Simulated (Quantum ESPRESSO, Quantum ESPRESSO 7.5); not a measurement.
## Complex bands of BaF2, fluorite type, lattice constant set to 6.185 Å

Aim: how fast states decay in the gap of BaF2, fluorite type, lattice constant set to 6.185 Å.

Program: Quantum ESPRESSO 7.5. Level of theory: plane-wave DFT, LDA, PseudoDojo norm-conserving pseudopotentials. Results are calculated unless marked as measured.

Report form: the programs' logs are mostly left out.

## (1) Starting point

Symmetry: Fm-3m, No. 225, cubic system. The conventional cell has a = 6.185 Å, b = 6.185 Å, c = 6.185 Å, α = 90.00°, β = 90.00°, γ = 90.00°. Nearest to Ba lie 8 F at 2.68 Å. Nearest to F lie 4 Ba at 2.68 Å. Farther neighbours and most contacts between anions are not listed.

## (2) Ground state

pwcond needs a cell whose third axis lies along the current and stands perpendicular to the other two.

The input, scf.in:

```
&control
  prefix = 'scf'
  outdir = './out'
  pseudo_dir = './pseudo'
  calculation = 'scf'
  tprnfor = .true.
/
&system
  ibrav = 0
  nat = 6
  ntyp = 2
  ecutwfc = 72
  ecutrho = 288
  occupations = 'fixed'
  nbnd = 28
/
&electrons
  conv_thr = 1e-09
  mixing_beta = 0.6
  electron_maxstep = 120
/
ATOMIC_SPECIES
  Ba  137.3270  Ba.dojo-sr-lda-0.4.1-standard.upf
  F   18.9984  F.dojo-sr-lda-0.4.1-standard.upf
CELL_PARAMETERS angstrom
  4.37345544163880 0.00000000000000 0.00000000000000
  0.00000000000000 4.37345544163880 0.00000000000000
  0.00000000000000 0.00000000000000 6.18500000000000
ATOMIC_POSITIONS crystal
  Ba  0.000000000000 0.000000000000 0.000000000000
  F   0.500000000000 0.000000000000 0.250000000000
  F   0.000000000000 0.500000000000 0.250000000000
  Ba  0.500000000000 0.500000000000 0.500000000000
  F   0.500000000000 0.000000000000 0.750000000000
  F   0.000000000000 0.500000000000 0.750000000000
K_POINTS automatic
  6 6 4 0 0 0
```

Launch:

```
$ OMP_NUM_THREADS=1 mpirun -n 2 pw.x -nk 2 -in scf.in > scf.out
```

Elapsed: 37 s, on 2 MPI ranks of Intel Xeon Platinum 8488C (Sapphire Rapids), shared host; peak memory 0.32 GiB.

This step gave:

| Property | Result |
| --- | --- |
| free energy | -4222.2174 eV |
| valence top, on the run's zero | 2.857 eV |
| conduction bottom, on the run's zero | 9.320 eV |
| gap by band count | 6.463 eV |

The program's own clock; routines nest. Time by routine:

| routine | wall time (s) | calls |
| --- | --- | --- |
| PWSCF | 36.05 | 1 |
| electrons | 33.62 | 1 |
| c_bands | 29.82 | 9 |
| cegterg | 26.51 | 135 |
| h_psi | 21.56 | 724 |
| vloc_psi | 16.64 | 724 |
| fftw | 16.19 | 25574 |
| sum_band | 3.65 | 9 |
| calbec | 2.84 | 784 |
| h_psi:calbec | 2.51 | 724 |
| add_vuspsi | 2.18 | 724 |
| init_run | 1.81 | 1 |
| wfcinit | 1.34 | 1 |
| init_us_2 | 1.04 | 300 |

The run needed 9 iterations to bring the estimated error under 1e-09 Ry.

## (3) Complex bands with pwcond.x

ikind = 0 solves one period of the crystal for all kz, real and complex, at each energy and k across. ewind and epsproj trim the two-dimensional plane-wave basis; nz1 sets the subslabs.

The input, cbs.in:

```
&inputcond
  outdir = './out'
  prefixl = 'scf'
  band_file = 'cbs'
  ikind = 0
  ewind = 4.0
  epsproj = 1e-05
  nz1 = 7
  energy0 = 9.9
  denergy = -0.3
/
4
  0.00000000 0.00000000 1.00000000
  0.50000000 0.00000000 1.00000000
  0.50000000 0.50000000 1.00000000
  0.25000000 0.00000000 1.00000000
41
```

Launch:

```
$ OMP_NUM_THREADS=1 mpirun -n 2 pwcond.x -in cbs.in > cbs.out
```

It took 53 min on 2 MPI ranks; peak memory 0.5 GiB.

Read from the output:

| Item | Value |
| --- | --- |
| peak of the smallest κ at the zone centre | 0.505 Å⁻¹ |
| energy of the peak at the zone centre | 2.7 eV |
| peak of the smallest κ at (1/2, 0) | 0.842 Å⁻¹ |
| peak of the smallest κ at (1/2, 1/2) | 0.917 Å⁻¹ |
| peak of the smallest κ at (1/4, 0) | 0.619 Å⁻¹ |

K across = (0, 0) in the cell's reciprocal vectors; values within 0.0025 1/Å of each other count once, columns are sorted by size at each energy, a dash where no further value was kept. The Im kz of the slowest decaying states by energy, zero at the highest filled level of the SCF mesh:

| energy (eV) | decay 1 (Å⁻¹) | decay 2 (Å⁻¹) | decay 3 (Å⁻¹) |
| --- | --- | --- | --- |
| -2.10 | 0.397 | 0.421 | 0.489 |
| -1.80 | 0.259 | 0.29 | 0.343 |
| -1.20 | 0.861 | 1.06 | 1.08 |
| -0.90 | 0.786 | 1.05 | 1.07 |
| -0.30 | 0.512 | 1.03 | 1.05 |
| 0.00 | 0.14 | 0.19 | 0.228 |
| 0.30 | 0.275 | 0.313 | 0.511 |
| 0.90 | 0.399 | 0.439 | 0.71 |
| 1.20 | 0.435 | 0.479 | 0.77 |
| 1.50 | 0.462 | 0.511 | 0.817 |
| 2.10 | 0.494 | 0.555 | 0.89 |
| 2.40 | 0.502 | 0.571 | 0.899 |
| 3.00 | 0.504 | 0.592 | 0.853 |
| 3.30 | 0.5 | 0.598 | 0.829 |
| 3.60 | 0.49 | 0.602 | 0.802 |
| 4.20 | 0.46 | 0.602 | 0.744 |
| 4.50 | 0.439 | 0.6 | 0.712 |
| 4.80 | 0.413 | 0.595 | 0.676 |
| 5.40 | 0.343 | 0.578 | 0.595 |
| 5.70 | 0.296 | 0.546 | 0.567 |
| 6.30 | 0.142 | 0.424 | 0.536 |
| 6.60 | 0.338 | 0.517 | 0.77 |
| 6.90 | 0.208 | 0.494 | 0.757 |
| 7.50 | 0.436 | 0.728 | 0.756 |
| 7.80 | 0.098 | 0.399 | 0.689 |
| 8.10 | 0.138 | 0.353 | 0.613 |
| 8.70 | 0.094 | 0.211 | 0.415 |
| 9.00 | 0.256 | 0.622 | 1.15 |
| 9.60 | 0.353 | 0.529 | 1.13 |
| 9.90 | 0.468 | 1.11 | 1.25 |

K across = (0, 0) in the cell's reciprocal vectors. The Re kz of states that move upwards by energy, zero at the highest filled level of the SCF mesh:

| energy (eV) | channel 1 (Å⁻¹) | channel 2 (Å⁻¹) | channel 3 (Å⁻¹) | channel 4 (Å⁻¹) |
| --- | --- | --- | --- | --- |
| -2.10 | - | - | - | - |
| -1.20 | 0.362 | 0.376 | 0.450 | 0.450 |
| -0.30 | -0.223 | -0.197 | 0.0372 | 0.0372 |
| 0.00 | - | - | - | - |
| 0.60 | - | - | - | - |
| 1.20 | - | - | - | - |
| 2.10 | - | - | - | - |
| 3.00 | - | - | - | - |
| 3.90 | - | - | - | - |
| 4.80 | - | - | - | - |
| 5.70 | - | - | - | - |
| 6.60 | 0.133 | - | - | - |
| 7.20 | 0.194 | 0.326 | - | - |
| 8.10 | - | - | - | - |
| 9.00 | -0.236 | 0.0399 | 0.492 | - |
| 9.90 | -0.475 | -0.372 | 0.418 | - |

K across = (1/2, 0) in the cell's reciprocal vectors; values within 0.0025 1/Å of each other count once, columns are sorted by size at each energy, a dash where no further value was kept. Table of Im kz of the slowest decaying states by energy, zero at the highest filled level of the SCF mesh:

| energy (eV) | decay 1 (Å⁻¹) | decay 2 (Å⁻¹) | decay 3 (Å⁻¹) |
| --- | --- | --- | --- |
| -2.10 | 0.629 | 0.687 | 0.703 |
| -1.80 | 0.554 | 0.599 | 0.639 |
| -1.50 | 0.442 | 0.474 | 0.554 |
| -1.20 | 0.209 | 0.222 | 0.427 |
| -0.90 | 0.127 | 0.195 | 1.26 |
| -0.60 | 0.161 | 0.176 | 0.262 |
| -0.30 | 0.205 | 1.21 | 1.65 |
| 0.00 | 0.332 | 0.48 | 1.18 |
| 0.30 | 0.41 | 0.496 | 0.615 |
| 0.60 | 0.539 | 0.593 | 0.71 |
| 0.90 | 0.623 | 0.662 | 0.782 |
| 1.20 | 0.685 | 0.716 | 0.841 |
| 1.50 | 0.732 | 0.76 | 0.889 |
| 1.80 | 0.769 | 0.797 | 0.929 |
| 2.10 | 0.797 | 0.828 | 0.962 |
| 2.40 | 0.819 | 0.856 | 0.99 |
| 2.70 | 0.834 | 0.88 | 1.01 |
| 3.00 | 0.841 | 0.902 | 1.01 |
| 3.30 | 0.842 | 0.921 | 0.997 |
| 3.60 | 0.834 | 0.939 | 0.99 |
| 4.20 | 0.796 | 0.972 | 0.986 |
| 4.50 | 0.77 | 0.987 | 1.01 |
| 4.80 | 0.74 | 0.989 | 0.993 |
| 5.10 | 0.707 | 0.97 | 0.991 |
| 5.40 | 0.672 | 0.943 | 0.993 |
| 5.70 | 0.633 | 0.912 | 0.993 |
| 6.00 | 0.592 | 0.878 | 0.993 |
| 6.30 | 0.546 | 0.841 | 0.991 |
| 6.60 | 0.497 | 0.8 | 0.988 |
| 6.90 | 0.44 | 0.756 | 0.983 |
| 7.20 | 0.375 | 0.708 | 0.977 |
| 7.50 | 0.295 | 0.655 | 0.97 |
| 8.10 | 0.528 | 0.951 | 0.984 |
| 8.40 | 0.446 | 0.912 | 0.939 |
| 8.70 | 0.339 | 0.826 | 0.925 |
| 9.00 | 0.148 | 0.67 | 0.91 |
| 9.30 | 0.028 | 0.844 | 0.892 |
| 9.60 | 0.113 | 0.873 | 0.909 |
| 9.90 | 0.166 | 0.851 | 0.924 |

K across = (1/2, 1/2) in the cell's reciprocal vectors; values within 0.0025 1/Å of each other count once, columns are sorted by size at each energy, a dash where no further value was kept. Im kz of the slowest decaying states against energy, zero at the highest filled level of the SCF mesh:

| energy (eV) | decay 1 (Å⁻¹) | decay 2 (Å⁻¹) | decay 3 (Å⁻¹) |
| --- | --- | --- | --- |
| -2.10 | 0.417 | 1.07 | 1.28 |
| -1.50 | 0.997 | 1.12 | 1.13 |
| -0.90 | 0.182 | 0.87 | 0.876 |
| -0.30 | 0.063 | 0.095 | 0.127 |
| 0.00 | 0.352 | 0.358 | 0.495 |
| 0.30 | 0.472 | 0.476 | 0.757 |
| 0.90 | 0.622 | 0.625 | 0.923 |
| 1.20 | 0.678 | 0.942 | 1.03 |
| 1.80 | 0.767 | 0.77 | 0.967 |
| 2.40 | 0.837 | 0.983 | 1.14 |
| 3.00 | 0.89 | 0.992 | 1.18 |
| 3.60 | 0.917 | 0.996 | 1.11 |
| 4.20 | 0.893 | 0.997 | 1.09 |
| 4.80 | 0.817 | 0.994 | 1.10 |
| 5.40 | 0.715 | 0.989 | 1.06 |
| 6.00 | 0.587 | 0.945 | 0.982 |
| 6.60 | 0.409 | 0.836 | 0.972 |
| 6.90 | 0.257 | 0.78 | 0.966 |
| 7.50 | 0.178 | 0.658 | 0.953 |
| 8.10 | 0.29 | 0.508 | 0.937 |
| 8.70 | 0.282 | 0.29 | 0.919 |
| 9.30 | 0.215 | 0.898 | 0.96 |
| 9.90 | 0.875 | 0.924 | 1.01 |

K across = (1/4, 0) in the cell's reciprocal vectors; values within 0.0025 1/Å of each other count once, columns are sorted by size at each energy, a dash where no further value was kept. The Im kz of the slowest decaying states by energy, zero at the highest filled level of the SCF mesh:

| energy (eV) | decay 1 (Å⁻¹) | decay 2 (Å⁻¹) | decay 3 (Å⁻¹) |
| --- | --- | --- | --- |
| -2.10 | 0.519 | 0.546 | 0.719 |
| -1.80 | 0.415 | 0.447 | 0.626 |
| -1.20 | 0.086 | 0.629 | 0.687 |
| -0.90 | 0.59 | 0.593 | 1.02 |
| -0.30 | 0.166 | 0.169 | 0.32 |
| 0.00 | 0.125 | 0.299 | 0.309 |
| 0.30 | 0.316 | 0.445 | 0.502 |
| 0.90 | 0.463 | 0.571 | 0.683 |
| 1.20 | 0.507 | 0.605 | 0.74 |
| 1.50 | 0.54 | 0.63 | 0.787 |
| 2.10 | 0.585 | 0.662 | 0.846 |
| 2.40 | 0.6 | 0.672 | 0.867 |
| 3.00 | 0.617 | 0.683 | 0.903 |
| 3.30 | 0.619 | 0.684 | 0.919 |
| 3.60 | 0.618 | 0.683 | 0.916 |
| 4.20 | 0.604 | 0.671 | 0.877 |
| 4.50 | 0.591 | 0.66 | 0.859 |
| 4.80 | 0.573 | 0.645 | 0.841 |
| 5.40 | 0.523 | 0.598 | 0.78 |
| 5.70 | 0.49 | 0.564 | 0.748 |
| 6.30 | 0.404 | 0.469 | 0.693 |
| 6.60 | 0.345 | 0.404 | 0.667 |
| 6.90 | 0.269 | 0.319 | 0.64 |
| 7.50 | 0.58 | 0.69 | 0.812 |
| 7.80 | 0.545 | 0.668 | 0.737 |
| 8.10 | 0.057 | 0.504 | 0.644 |
| 8.70 | 0.133 | 0.39 | 0.407 |
| 9.00 | 0.049 | 0.124 | 0.301 |
| 9.60 | 0.076 | 0.408 | 0.899 |
| 9.90 | 0.105 | 0.462 | 0.835 |

The program's own clock; routines nest. Time by routine:

| routine | wall time (s) | calls |
| --- | --- | --- |
| PWCOND | 3153 | 1 |
| scatter_forw | 1709 | 164 |
| compbs | 1410 | 164 |
| compbs_2 | 1370 | 164 |
| local | 33.45 | 4 |
| init | 0.65 | 1 |
| poten | 0.24 | 1 |

## (4) Complex bands with pwcond.x, with nz1 = 3

A sensitivity test on the input.

cbs.w.in is the input of step 3 with these lines changed:

```diff
@@ -3,3 +3,3 @@
   prefixl = 'scf'
-  band_file = 'cbs'
+  band_file = 'cbs.w'
   ikind = 0
@@ -7,3 +7,3 @@
   epsproj = 1e-05
-  nz1 = 7
+  nz1 = 3
   energy0 = 9.9
```

Launch:

```
$ OMP_NUM_THREADS=1 mpirun -n 2 pwcond.x -in cbs.w.in > cbs.w.out
```

It took 33 min on 2 MPI ranks; peak memory 0.49 GiB.

The run was cut off at its time limit.

## (5) Worked from the printed numbers

T falls as exp(−2κd). With κ = 0.501 1/Å, 10 Å of barrier pass exp(−2 × 0.501 × 10) = 4.5e-5 of that channel, interfaces aside.

## (6) What came out

| Quantity | Value |
| --- | --- |
| gap on the SCF mesh | 6.46 eV |
| smallest κ at mid-gap among the four k points, at the zone centre | 0.501 Å⁻¹ |
| peak of the smallest κ in the stop band at the zone centre | 0.505 Å⁻¹ |
| peak of the smallest κ in the stop band at (1/2, 0) | 0.842 Å⁻¹ |
| peak of the smallest κ in the stop band at (1/2, 1/2) | 0.917 Å⁻¹ |
| peak of the smallest κ in the stop band at (1/4, 0) | 0.619 Å⁻¹ |
| energy of the peak at the zone centre, over the highest filled level | 2.70 eV |

**Reading.** With a gap of 6.46 eV on the mesh, the smallest κ at mid-gap among the four k points, at the zone centre is 0.501 Å⁻¹ (LDA, PseudoDojo norm-conserving). For a barrier with the Fermi level at mid-gap the slowest state found, at the zone centre, loses a factor of ten in probability every 2.3 Å or so. Stop bands away from the zone centre are mostly wider than the gap, so their peaks can lie above the conduction bottom. The cell is the a/√2 one, turned by 45°, with two primitive cells, so X along [001] folds onto kz = 0. A semilocal gap is too small, often by a third to a half and by more in narrow-gap crystals, so real barriers decay faster. Spin-orbit coupling is left out; depending on the atoms that carry the levels of interest, it can split and shift them by tens to hundreds of meV.

[Logs are printed without paths, hosts, clocks, repeated set-up lines and the standing remarks that a program may print on its own settings, such as how far it seeks lower states.]

[Hosts, paths, dates, database ids (printed as entryN), source tags and the programs' standing remarks are cut or masked in the printed files.]

[Maps of the electrostatic potential energy from the unnamed code leave out the sawtooth potential of an applied field or a dipole correction, so their vacuum need not be flat; planar profiles and work functions include it.]
